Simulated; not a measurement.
## I(V) of Ti(0001) + 1 ML Se (hollow) / vacuum / Ti(0001)

How does Ti(0001) + 1 ML Se (hollow) / vacuum / Ti(0001) conduct as the bias rises, and where does the voltage fall?

Calculated with an electronic-structure code; plane-wave DFT, PBE, PAW files; relaxation of a short slab with its outermost layers held, in the first sound run; inputs show where later runs differ.

**1. Set-up**

The cell holds 9 atoms: 8 Ti and 1 Se. Its edges and angles: a = 2.950 Å, b = 2.950 Å, c = 35.082 Å, α = 90.0°, β = 90.0°, γ = 120.0°. It derives from Ti. Vacuum lies along c.

As a file:

```cif
data_structure
_symmetry_space_group_name_H-M 'P 1'
_symmetry_Int_Tables_number 1
_cell_length_a 2.9500
_cell_length_b 2.9500
_cell_length_c 35.0817
_cell_angle_alpha 90.000
_cell_angle_beta 90.000
_cell_angle_gamma 120.000
_cell_volume 264.40
loop_
_atom_site_label
_atom_site_type_symbol
_atom_site_fract_x
_atom_site_fract_y
_atom_site_fract_z
_atom_site_occupancy
Ti1 Ti 0.33333 0.66667 0.17103 1
Ti2 Ti 0.00000 0.00000 0.23782 1
Ti3 Ti 0.33333 0.66667 0.30460 1
Ti4 Ti 0.00000 0.00000 0.37139 1
Se5 Se 0.33333 0.66667 0.42907 1
Ti6 Ti 0.00000 0.00000 0.54309 1
Ti7 Ti 0.33333 0.66667 0.60988 1
Ti8 Ti 0.00000 0.00000 0.67667 1
Ti9 Ti 0.33333 0.66667 0.74346 1
```

**2. Relaxing the junction's middle**

The distances at the junction aren't known in advance. A short slab of four layers a side finds them cheaply; its lowest layers are held, and so are the top ones, which fixes the distance between the electrodes.

File input.yaml:

```yaml
crystal:
  lattice:
    - [2.95, 0.0, 0.0]
    - [-1.475, 2.5547749412, 0.0]
    - [0.0, 0.0, 35.0816579915]
  atoms:
    - { symbol: Ti, position: [0.3333333333, 0.6666666667, 0.1710295449] }
    - { symbol: Ti, position: [0.0, 0.0, 0.2378165822] }
    - { symbol: Ti, position: [0.3333333333, 0.6666666667, 0.3046036194] }
    - { symbol: Ti, position: [0.0, 0.0, 0.3713906567] }
    - { symbol: Se, position: [0.3333333333, 0.6666666667, 0.4290748743] }
    - { symbol: Ti, position: [0.0, 0.0, 0.5430945708] }
    - { symbol: Ti, position: [0.3333333333, 0.6666666667, 0.6098816081] }
    - { symbol: Ti, position: [0.0, 0.0, 0.6766686454] }
    - { symbol: Ti, position: [0.3333333333, 0.6666666667, 0.7434556827] }
kpoints:
  mp_grid: { grid: [10, 10, 1] }
hamiltonian:
  xc: pbe
scf:
  occupations: { method: fermi_dirac, width: 0.1 }
relax:
  f_tol: 0.03
  max_steps: 80
  constraints: [{ sites: [0, 1, 8, 7] }]
output:
  write_potential: true
  write_density: true
  volumetric_format: npy
```

Run with:

```console
$ dft run input.yaml --threads 4 --pin off --max-ram 15360MiB --backend cpu --events-out ev --progress --plain --runs-dir out
```

Numbers of over 12 decimals in the logs are rounded to 6 here.

The log of the run:

```text
Engine: dft, aarch64-unknown-linux-gnu
Pseudopotentials: kind: paw
Pseudopotential: Ti, paw, valence charge 12, recommended cutoff 420 eV (normal), Ti.paw
Pseudopotential: Se, paw, valence charge 16, recommended cutoff 420 eV (normal), Se.paw
Functional definition: PBE
  parameter kappa = 0.804
  parameter beta = 0.066725
  exchange = pbe_x(kappa = kappa, mu = beta*pi^2/3)
  correlation = pbe_c(beta = beta)
Crystal: 9 atoms, lattice volume = 264.396 Å³
Basis set: ecut = 420 eV, 5085 PW (Γ), exchange–correlation on 40×40×480 points (8 copies of the dense FFT grid, shifted against one another)
Bands: 68, of which v1, the nominal top of the filled ones, is band 56 counted from 1 (55 counted from 0)
Symmetry: 6 space group operations
Space group: P3m1 (ITA 156), of the structure as read, at distance tolerance 6.4e-5 Å
k-points: 14 of 100 (time reversal used)
Non-local potential: Ti, projectors of the file, l = 0: 3, l = 1: 2, l = 2: 3, l = 3: 1
Non-local potential: Se, projectors of the file, l = 0: 2, l = 1: 2, l = 2: 3, l = 3: 1
PAW form: soft (Blöchl's): semilocal exchange-correlation on the pseudo side does not see the compensation charge
PAW one-centre angular grid: Ti, 590 points (default); XC on 64 Gauss nodes
PAW one-centre angular grid: Se, 590 points (default); XC on 64 Gauss nodes
Initial density: superposition of atomic densities (neutral atoms: chi_scale 0, normalization atom), corrected by the library's trained network
Initial wavefunctions: pseudopotential atomic-orbital guess
Functional: x = pbe(κ = 0.804, μ = 0.219515), c = pbe(β = 0.066725)
SCF iter   1: F=—  HF=-25464.650531 eV  |F-HF|=—  |Δ(HF+E_count)|=         —  Δρ=1.84e-2  dr2=5.51e1  ethr=1.77e-3  ⟨swp⟩=9.1  Hψ=4277  notcnv=0
preconditioner: auto → LDOS  [metal: Δε(μ)=0.004 eV  Ē_g=3.126 eV  σ=0.100 eV  W_gap=0.01  n_scr=26 (ndim 8)  ℏωp=14.1 eV  f_vac=0.324  D(μ)=15.55/eV (n_scr^D=174)  β→1.0]
SCF iter   2: F=—  HF=-25464.490436 eV  |F-HF|=—  |Δ(HF+E_count)|=   1.60e-1  Δρ=3.28e-3  dr2=1.13e-1  ethr=1.77e-3  ⟨swp⟩=1.8  Hψ=1141  notcnv=0
SCF iter   3: F=—  HF=-25464.489942 eV  |F-HF|=—  |Δ(HF+E_count)|=   4.95e-4  Δρ=1.35e-3  dr2=1.35e-2  ethr=1.01e-4  ⟨swp⟩=2.3  Hψ=1275  notcnv=0
SCF iter   4: F=—  HF=-25464.489010 eV  |F-HF|=—  |Δ(HF+E_count)|=   9.32e-4  Δρ=3.22e-4  dr2=9.32e-4  ethr=1.21e-5  ⟨swp⟩=2.4  Hψ=1405  notcnv=0
SCF iter   5: F=—  HF=-25464.489045 eV  |F-HF|=—  |Δ(HF+E_count)|=   3.58e-5  Δρ=1.34e-4  dr2=1.44e-4  ethr=8.32e-7  ⟨swp⟩=2.9  Hψ=1427  notcnv=0
SCF iter   6: F=-25464.489051 eV  HF=-25464.489050 eV  |F-HF|=1.23e-6  |Δ(HF+E_count)|=   4.69e-6  Δρ=5.09e-5  dr2=9.54e-6  ethr=2.01e-8  ⟨swp⟩=11.7  Hψ=9045  notcnv=0
SCF 1 converged in 6 iterations: F = -25464.489051 eV  dr2 = 9.54e-6
  Residual-converged pass: ⟨swp⟩=1.0  Hψ=1008  notcnv=0  max |occ|·‖R‖ = 7.1e-9 eV (tolerance 1.0e-8 eV)  dr2=9.54e-6  dr2_onsite=1.74e-7  max |Δocc| = 3.2e-11
  greatest PAW one-centre occupation: 1.000 electrons in one spin orbital (limit 2), on the Se atom at site 4 (counted from 0), in its partial waves of l = 2
relax step   1: F+E_penalty+E_count = -25464.48905123 eV  Δ(F+E_penalty+E_count) = +0.000e0 eV  max|allowed force component| = 5.816e-1 eV/Å  Δτ_max = 0.0000 Å  (6 SCF iters, dr2 threshold 2.25e-5 eV, accepted)
Initial density: handed on by an earlier stage of this run
Initial wavefunctions: those handed on with the density
SCF iter   1: F=—  HF=-25464.732915 eV  |F-HF|=—  |Δ(HF+E_count)|=         —  Δρ=1.54e-2  dr2=1.12e1  ethr=3.10e-3  ⟨swp⟩=4.0  Hψ=2120  notcnv=0
preconditioner: auto → LDOS  [metal: Δε(μ)=0.011 eV  Ē_g=3.152 eV  σ=0.100 eV  W_gap=0.03  n_scr=26 (ndim 8)  ℏωp=14.1 eV  f_vac=0.331  D(μ)=14.32/eV (n_scr^D=160)  β→1.0]
SCF iter   2: F=—  HF=-25464.567529 eV  |F-HF|=—  |Δ(HF+E_count)|=   1.65e-1  Δρ=5.62e-3  dr2=4.02e-1  ethr=3.10e-3  ⟨swp⟩=2.0  Hψ=1387  notcnv=0
SCF iter   3: F=—  HF=-25464.552099 eV  |F-HF|=—  |Δ(HF+E_count)|=   1.54e-2  Δρ=2.06e-3  dr2=4.44e-2  ethr=3.59e-4  ⟨swp⟩=2.1  Hψ=1595  notcnv=0
SCF iter   4: F=—  HF=-25464.545277 eV  |F-HF|=—  |Δ(HF+E_count)|=   6.82e-3  Δρ=4.71e-4  dr2=3.88e-3  ethr=3.96e-5  ⟨swp⟩=2.4  Hψ=1546  notcnv=0
SCF iter   5: F=—  HF=-25464.545483 eV  |F-HF|=—  |Δ(HF+E_count)|=   2.06e-4  Δρ=1.35e-4  dr2=1.13e-4  ethr=3.47e-6  ⟨swp⟩=2.0  Hψ=1221  notcnv=0
SCF iter   6: F=—  HF=-25464.545496 eV  |F-HF|=—  |Δ(HF+E_count)|=   1.33e-5  Δρ=5.18e-5  dr2=2.60e-5  ethr=1.01e-7  ⟨swp⟩=2.3  Hψ=1294  notcnv=0
SCF iter   7: F=-25464.545500 eV  HF=-25464.545501 eV  |F-HF|=8.20e-7  |Δ(HF+E_count)|=   4.36e-6  Δρ=1.65e-5  dr2=1.75e-6  ethr=1.89e-8  ⟨swp⟩=12.5  Hψ=9180  notcnv=0
SCF 2 converged in 7 iterations: F = -25464.545500 eV  dr2 = 1.75e-6
relax step   2: F+E_penalty+E_count = -25464.54549994 eV  Δ(F+E_penalty+E_count) = -5.645e-2 eV  max|allowed force component| = 2.308e-1 eV/Å  Δτ_max = 0.1181 Å  (7 SCF iters, dr2 threshold 2.11e-5 eV, accepted)
iter 1 solved again at ethr=7.51e-4 eV; its pass at ethr=3.10e-3 eV (dr2=8.41e-1 eV) is discarded
SCF iter   1: F=—  HF=-25464.568675 eV  |F-HF|=—  |Δ(HF+E_count)|=         —  Δρ=4.26e-3  dr2=8.11e-1  ethr=7.51e-4  ⟨swp⟩=1.0  Hψ=2475  notcnv=0
preconditioner: auto → LDOS  [metal: Δε(μ)=0.005 eV  Ē_g=3.117 eV  σ=0.100 eV  W_gap=0.01  n_scr=26 (ndim 8)  ℏωp=14.1 eV  f_vac=0.327  D(μ)=15.08/eV (n_scr^D=172)  β→1.0]
SCF iter   2: F=—  HF=-25464.554348 eV  |F-HF|=—  |Δ(HF+E_count)|=   1.43e-2  Δρ=1.30e-3  dr2=1.63e-2  ethr=7.24e-4  ⟨swp⟩=1.0  Hψ=952  notcnv=0
SCF iter   3: F=—  HF=-25464.554233 eV  |F-HF|=—  |Δ(HF+E_count)|=   1.14e-4  Δρ=6.57e-4  dr2=3.49e-3  ethr=1.46e-5  ⟨swp⟩=2.3  Hψ=1485  notcnv=0
SCF iter   4: F=—  HF=-25464.553618 eV  |F-HF|=—  |Δ(HF+E_count)|=   6.15e-4  Δρ=1.06e-4  dr2=1.26e-4  ethr=3.12e-6  ⟨swp⟩=2.0  Hψ=1486  notcnv=0
SCF iter   5: F=—  HF=-25464.553694 eV  |F-HF|=—  |Δ(HF+E_count)|=   7.57e-5  Δρ=3.85e-5  dr2=1.05e-5  ethr=1.12e-7  ⟨swp⟩=2.5  Hψ=1307  notcnv=0
SCF iter   6: F=-25464.553693 eV  HF=-25464.553695 eV  |F-HF|=1.45e-6  |Δ(HF+E_count)|=   7.55e-7  Δρ=1.30e-5  dr2=1.93e-6  ethr=2.97e-9  ⟨swp⟩=12.3  Hψ=9210  notcnv=0
SCF 3 converged in 6 iterations: F = -25464.553693 eV  dr2 = 1.93e-6
relax step   3: F+E_penalty+E_count = -25464.55369306 eV  Δ(F+E_penalty+E_count) = -8.193e-3 eV  max|allowed force component| = 2.458e-2 eV/Å  Δτ_max = 0.0366 Å  (6 SCF iters, dr2 threshold 3.33e-6 eV, accepted)
iter 1 solved again at ethr=1.65e-9 eV; its pass at ethr=3.10e-3 eV (dr2=1.84e-6 eV) is discarded
SCF iter   1: F=—  HF=-25464.553709 eV  |F-HF|=—  |Δ(HF+E_count)|=         —  Δρ=1.30e-5  dr2=1.84e-6  ethr=1.65e-9  ⟨swp⟩=1.0  Hψ=2324  notcnv=0
preconditioner: auto → LDOS  [metal: Δε(μ)=0.004 eV  Ē_g=3.118 eV  σ=0.100 eV  W_gap=0.01  n_scr=26 (ndim 8)  ℏωp=14.1 eV  f_vac=0.327  D(μ)=15.03/eV (n_scr^D=172)  β→1.0]
SCF iter   2: F=—  HF=-25464.553695 eV  |F-HF|=—  |Δ(HF+E_count)|=   1.37e-5  Δρ=7.74e-6  dr2=5.13e-7  ethr=1.64e-9  ⟨swp⟩=2.1  Hψ=1653  notcnv=0
SCF iter   3: F=-25464.553695 eV  HF=-25464.553695 eV  |F-HF|=6.66e-8  |Δ(HF+E_count)|=   4.41e-8  Δρ=3.08e-6  dr2=9.76e-8  ethr=8.93e-11  ⟨swp⟩=8.9  Hψ=7057  notcnv=0
SCF 4 converged in 3 iterations: F = -25464.553695 eV  dr2 = 9.76e-8
relax step   4: F+E_penalty+E_count = -25464.55369467 eV  Δ(F+E_penalty+E_count) = -1.609e-6 eV  max|allowed force component| = 2.495e-2 eV/Å  Δτ_max = 0.0000 Å  (3 SCF iters, accepted)
NSCF: frozen V_eff on 14 k-points
the band table was solved once a step of the walk had ended and its energy, with any forces and stress, was formed, with the checks that follow a solve (4451 applications of the Hamiltonian). They found nothing against the state; the energy, forces and stress were not computed again (output.eigenvalues in the input reference)
WARN: The output density's exchange-correlation potential varies sharply where the density is thin. Do not read a vacuum level from v_tot or v_xc, or from such a field of the output density. On a cell that repeats whose density bears no net charge and no dipole along the vacuum's axis use v_es (v_loc + v_h of the components); under efield.dipole_correction with no amplitude use v_es + v_field, which holds any externa [...]
SCF converged after 3 iterations
Free energy (F): -25464.553695 eV
Harris-Foulkes:  -25464.553695 eV  (|F-HF|=6.66e-8)
Internal energy: -25464.065259 eV  (E = F + TS)
E sigma→0 (E₀):  -25464.309477 eV
Entropy (-TS):   -0.488436 eV (-54.271 meV/atom)
Fermi energy:    6.271988 eV
--- Per-component energies (eV) ---
  E_band       = -2360.385491
  E_kinetic    = 2292.736531
  E_local      = -122630.720656  (includes V_loc(G=0)·N_el)
  E_nonlocal   = -527.617932
  E_hartree    = 60361.804533
  E_xc         = -880.503110
  E_vxc        = -1069.016115  (∫ρ·V_xc dr)
  E_paw        = -10292.689573  (= ΣΔE_a)
  E_vpaw       = -1149.343029  (= ΣTr[D̂ρ^β])
  E_aug_tail   = 0.000343  (compensation charges beyond the density's cutoff)
  E_ewald      = 46212.924605
  E_smearing   = -0.488436  (= −TS)
  E_closure    = -0.000000  (closes the sum)
  Σ components = -25464.553695   (vs F -25464.553695, Δ=0.00e0)
--- Forces (eV/Å), atoms counted from 1 ---
  atom   1  Ti     0.00000000     0.00000000     0.59208492
  atom   2  Ti     0.00000000    -0.00000000    -0.49195364
  atom   3  Ti     0.00000000     0.00000000     0.02495337
  atom   4  Ti     0.00000000    -0.00000000    -0.01304006
  atom   5  Se     0.00000000    -0.00000000    -0.01091070
  atom   6  Ti     0.00000000    -0.00000000     0.00931088
  atom   7  Ti     0.00000000     0.00000000    -0.01287603
  atom   8  Ti     0.00000000    -0.00000000     0.52264363
  atom   9  Ti     0.00000000     0.00000000    -0.62029034
  max |Σ_I F_I| component: 7.80e-5 eV/Å
--- Band table (eV; the first three rows and the last of 14) ---
  k-point 0: bands = [... 52 lower, 6.7159, 6.7418, 6.7418, 6.8876, 6.9249, 6.9249, 7.0034, 7.0034, ... 8 higher]
  k-point 1: bands = [... 52 lower, 6.5467, 6.6265, 6.6647, 6.7515, 6.7816, 6.8405, 6.9012, 6.9761, ... 8 higher]
  k-point 2: bands = [... 52 lower, 6.0202, 6.2798, 6.3202, 6.4052, 6.4763, 6.6217, 6.6958, 6.7979, ... 8 higher]
  k-point 13: bands = [... 52 lower, 5.6050, 5.6430, 5.7895, 6.1474, 6.1913, 6.2406, 6.2705, 6.3759, ... 8 higher]
--- Relaxed structure (4 steps of the walk, 4 accepted, 0 SCFs on fresh bases) ---
  F+E_penalty+E_count = -25464.55369467 eV   max|allowed force component| = 2.495e-2 eV/Å
  atoms:
    - { symbol: Ti, position: [0.333333, 0.666667, 0.171030] }
    - { symbol: Ti, position: [0.0, -3.0839528462168923e-17, 0.237817] }
    - { symbol: Ti, position: [0.333333, 0.666667, 0.306396] }
    - { symbol: Ti, position: [0, -3.083952846216889e-17, 0.372088] }
    - { symbol: Se, position: [0.333333, 0.666667, 0.428170] }
    - { symbol: Ti, position: [0, -3.083952846216889e-17, 0.544783] }
    - { symbol: Ti, position: [0.333333, 0.666667, 0.607136] }
    - { symbol: Ti, position: [0.0, -3.0839528462168923e-17, 0.676669] }
    - { symbol: Ti, position: [0.333333, 0.666667, 0.7434556827] }
```

The job ended after 20 s (4 threads of Arm Neoverse V2, shared host; peak memory 0.79 GiB).

The steps of the relaxation:

```tsv
step	energy less that of the first step (eV)	largest force component (eV/Å)
1	0.0000	0.5816
2	-0.0564	0.2308
3	-0.0646	0.0246
4	-0.0646	0.0250
```

Forces are held to the 6 operations that the run works with; a distortion that breaks them can't arise in this run.

The atoms that moved most (Å):

```tsv
atom	dx	dy	dz	length
Ti7	0.000	0.000	-0.096	0.096
Ti3	0.000	0.000	0.063	0.063
Ti6	0.000	0.000	0.059	0.059
Se5	0.000	0.000	-0.032	0.032
Ti4	0.000	0.000	0.024	0.024
```

Numbers from this step:

```
free energy             : -25464.5537 eV
energy at zero smearing : -25464.3095 eV
Fermi energy            : 6.272 eV
```

The largest force component on a free atom ends at 0.025 eV/Å, under the tolerance of 0.03, after 4 steps.

[end of part 1 of 2]

[Logs are printed without paths, hosts, clocks, repeated set-up lines and the standing remarks that a program may print on its own settings, such as how far it seeks lower states.]

[Hosts, paths, dates, database ids (printed as entryN), source tags and the programs' standing remarks are cut or masked in the printed files.]
